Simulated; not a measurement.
# Band gap of WSi2N4/WSi2N4 (MoSi2N4 type multilayer) from density functionals to GW, part 2 of 2

Aim: the gap of WSi2N4/WSi2N4 (MoSi2N4 type multilayer) at several levels of theory on one structure, with the time that each takes.

Density functionals, hybrids and G0W0, plane waves, PAW. Known limits of the many-body steps: finite bands, screening cutoff and k mesh; no spin-orbit coupling in G0W0; screening cutoff under 40 eV in some runs.

So far. Step 3 (PBEsol+SOC on the 9×9×1 mesh): Over mesh and listed points the gap is 1.973 eV, from k = Γ to k = (0.333, 0.333, 0.000). The least direct gap found is 2.213 eV, at k = (0.333, 0.333, 0.000). PBEsol+SOC against PBEsol: 1.973 − 1.985 = −0.012 eV, with the same mesh, set of files (read in its fully relativistic form for the spin-orbit run) and cutoff, and both edges at the same k points.

## (5) G0W0@PBEsol, 9×9×1 mesh, 482 empty bands, screening to 65 eV, PAW set soft_1 files

G0W0 replaces the xc potential by a self-energy built once from the orbitals of the start. Levels are corrected in the window of bands that the input names, at points of the mesh.

This step: G0W0 on PBEsol, plane waves, PAW; PAW set soft_1.

Input file input.yaml:

```yaml
crystal:
  lattice:
    - [2.8846045649, 0.0, 0.0]
    - [-1.4423022824, 2.4981408331, 0.0]
    - [0.0, 0.0, 56.3]
  atoms:
    - { symbol: W, position: [0.0, 0.0, 0.4146909965] }
    - { symbol: "N", position: [0.3333333333, 0.6666666667, 0.4367318954] }
    - { symbol: "N", position: [0.3333333333, 0.6666666667, 0.3926288742] }
    - { symbol: Si, position: [0.3333333333, 0.6666666667, 0.4675196504] }
    - { symbol: Si, position: [0.3333333333, 0.6666666667, 0.3618092431] }
    - { symbol: "N", position: [0.6666666667, 0.3333333333, 0.4763229535] }
    - { symbol: "N", position: [0.6666666667, 0.3333333333, 0.3528021674] }
    - { symbol: W, position: [0.0, 0.0, 0.5853090035] }
    - { symbol: "N", position: [0.6666666667, 0.3333333333, 0.6073711258] }
    - { symbol: "N", position: [0.6666666667, 0.3333333333, 0.5632681046] }
    - { symbol: Si, position: [0.6666666667, 0.3333333333, 0.6381907569] }
    - { symbol: Si, position: [0.6666666667, 0.3333333333, 0.5324803496] }
    - { symbol: "N", position: [0.3333333333, 0.6666666667, 0.6471978326] }
    - { symbol: "N", position: [0.3333333333, 0.6666666667, 0.5236770465] }
  periodic: [true, true, false]
kpoints:
  mp_grid: { grid: [9, 9, 1] }
hamiltonian:
  xc: pbesol
  pseudopotentials: { kind: paw, paw: { folder: soft_1 }, xc_functional: pbe }
scf:
  occupations: { method: fixed }
  convergence: { dr2_threshold: 1.0e-10 }
gw:
  n_empty_bands: 482
  ecut_chi: 65.0
  qp_bands: [v4, c4]
  qp_kpoints: band_edges
  screening: { model: contour_deformation }
```

Command:

```bash
$ dft run input.yaml --threads 2 --pin off --max-ram 92160MiB --backend cuda --events-out ev --progress --plain --runs-dir out --devices 1 --max-vram 13GiB
```

Numbers of over 12 decimals in the logs are rounded to 6 here.

Log:

```text
GPUs: using 1 of 1 available (devices: 1).
[...]
GPU FFT provider: cuFFT
GPU libraries: cuBLAS 13.8.2, cuFFT 12.4.0, cuSOLVER 12.3.4
Crystal: 14 atoms, lattice volume = 405.706 Å³
Basis set: ecut = 420 eV, 7917 PW (Γ)
Bands: 56, of which v1, the nominal top of the filled ones, is band 42 counted from 1 (41 counted from 0)
Symmetry: 12 space group operations
[...]
k-points: 12 of 81
[...]
0    46     -2.2181   -15.1917    -3.7144   -19.9873  0.7764    -1.1178    -1.1370  root
[...]
11    43     -3.1015   -16.6925    -3.2437   -20.8758  0.7849    -2.1507    -2.1618  root
    11    44     -3.0986   -16.7295    -3.2440   -20.9134  0.7847    -2.1476    -2.1588  root
    11    45     -0.3758   -15.1142    -4.9325   -21.0901  0.7612     0.6985     0.6677  root
    11    46     -0.3758   -15.1142    -4.9325   -21.0901  0.7612     0.6985     0.6677  root
[key lines of the parts left out:]
SCF converged after 15 iterations
Free energy (F): -26044.134346 eV
Fermi energy:    -5.086536 eV
```

Elapsed: 2.2 min, on 1 × NVIDIA H100 80GB HBM3 (shared by 6 runs) with 2 threads of AMD EPYC 7R13 (Zen 3), shared host; peak memory 2.7 GiB; 3.5 min of CPU time.

This step gave:

```
bands summed                                    : 524
plane waves in the screening matrix             : 429
G0W0 gap over the corrected points              : 2.793 eV
k of the valence top                            : 0, 0, 0
k of the conduction bottom                      : 0.3333, 0.3333, 0
starting gap on the mesh                        : 1.985 eV
Z at the valence top                            : 0.7832
Z at the conduction bottom                      : 0.7849
least direct G0W0 gap over the corrected points : 3.219 eV
```

Over 9 of 12 irreducible mesh points the G0W0 gap is 2.793 eV, from k = Γ to k = (0.333, 0.333, 0.000). The PBEsol gap of this run on the mesh is 1.985 eV. The two states that bound the G0W0 gap lie that far apart at the start, so the correction of the gap is 2.793 − 1.985 = +0.808 eV.

## (6) Gap and time by level

Each gap is the least one over the points named; times are wall times on shared hosts, not benchmarks. A G0W0 time includes the run's own self-consistent start. Runs with listed points see these and the mesh alone, so an edge that moves elsewhere is missed. Rows marked * are further runs, not shown as steps, whose inputs differ from the G0W0 step on the same start in the columns given; solver thresholds can differ too.

```tsv
level	mesh	files, cutoff	bands summed, screening	points	gap (eV)	valence top	conduction bottom	least direct gap (eV)	time
PBEsol	9×9×1	soft_1 PAW, 420 eV	-	mesh and path	1.985	Γ	(0.333, 0.333, 0.000)	2.432	9.9 s
PBEsol+SOC	9×9×1	soft_1 PAW, 420 eV	-	mesh and listed points	1.973	Γ	(0.333, 0.333, 0.000)	2.213	13 s
HSE06	9×9×1	soft_1 PAW, 420 eV	-	mesh and listed points	2.584	Γ	(0.333, 0.333, 0.000)	3.019	90 s
G0W0@PBEsol*	9×9×1	soft_1 PAW, 420 eV	240, 36 eV	9 of 12 irreducible mesh points	2.853	Γ	(0.000, 0.444, 0.000)	3.257	76 s
G0W0@PBEsol	9×9×1	soft_1 PAW, 420 eV	524, 65 eV	9 of 12 irreducible mesh points	2.793	Γ	(0.333, 0.333, 0.000)	3.219	2.2 min
```

## (7) Results

```yaml
pbesol_over_mesh_and_path: 1.985 eV
pbesol_soc_over_mesh_and_listed_points: 1.973 eV
hse06_over_mesh_and_listed_points: 2.584 eV
g0w0_pbesol_524_bands_9x9x1_over_9_of_12_irreducible_mesh_points: 2.793 eV
known_limits: finite bands, screening cutoff and k mesh; no spin-orbit coupling in G0W0; screening cutoff under 40 eV in some runs
```

**Reading.** The rows run from 1.973 eV (PBEsol+SOC) to 2.853 eV (G0W0@PBEsol (240 bands, 9×9×1)). They differ in bands and screening cutoff of G0W0 and the points over which the gap was sought as well as in level, so only pairs that share these are like for like. PBEsol+SOC against PBEsol: 1.973 − 1.985 = −0.012 eV, with the same mesh, set of files (read in its fully relativistic form for the spin-orbit run) and cutoff, and both edges at the same k points. The spin-orbit run sees mesh and listed points alone, so its gap is an upper bound: the coupling can move an edge off these points, and the change over the zone, its sign included where it is small, is not known. HSE06 against PBEsol: 2.584 − 1.985 = +0.599 eV, with the same mesh, files and cutoff, and both edges at the same k points. G0W0@PBEsol (524 bands, 9×9×1) moves the gap of its own start on the mesh by 2.793 − 1.985 = +0.808 eV, between the same two levels. Both edges that PBEsol shows over mesh and path lie at k points where levels were corrected. Levels at other points were not corrected, so a lower G0W0 gap elsewhere in the zone is not ruled out. What spin-orbit coupling does to the G0W0 levels was not computed, so no sum with the G0W0 gap is formed. For G0W0@PBEsol: from 240 bands and 36 eV to 524 bands and 65 eV the gap moves by 2.793 − 2.853 = −0.060 eV; bands and screening cutoff rise together, so their parts are not told apart. The states that bound the gap change along the series, so no limit is drawn and it is not known. The G0W0 runs are scalar-relativistic. No pair of G0W0 runs that differ in the mesh alone is shown (9×9×1 is a supercell whose nearest images lie 26 Å apart), so the error from the mesh is not known here. G0W0 is shown with one set of atomic data (soft_1 PAW), so the error from the files is not known here. A screening cutoff under 40 eV is crude: G0W0@PBEsol with 240 bands at 36 eV.

[Paths, hosts, dates, memory and timing lines, banners, echoed tables and standing remarks are left out of the program output.]

[Logs are printed without paths, hosts, clocks, repeated set-up lines and the standing remarks that a program may print on its own settings, such as how far it seeks lower states.]

[Runs of the session that timed out or met a known fault of the program may be left out.]

[Cells called generated may have been cut or substituted from an entry of the Crystallography Open Database or the Materials Project.]

[Hosts, paths, dates, database ids (printed as entryN), source tags and the programs' standing remarks are cut or masked in the printed files.]
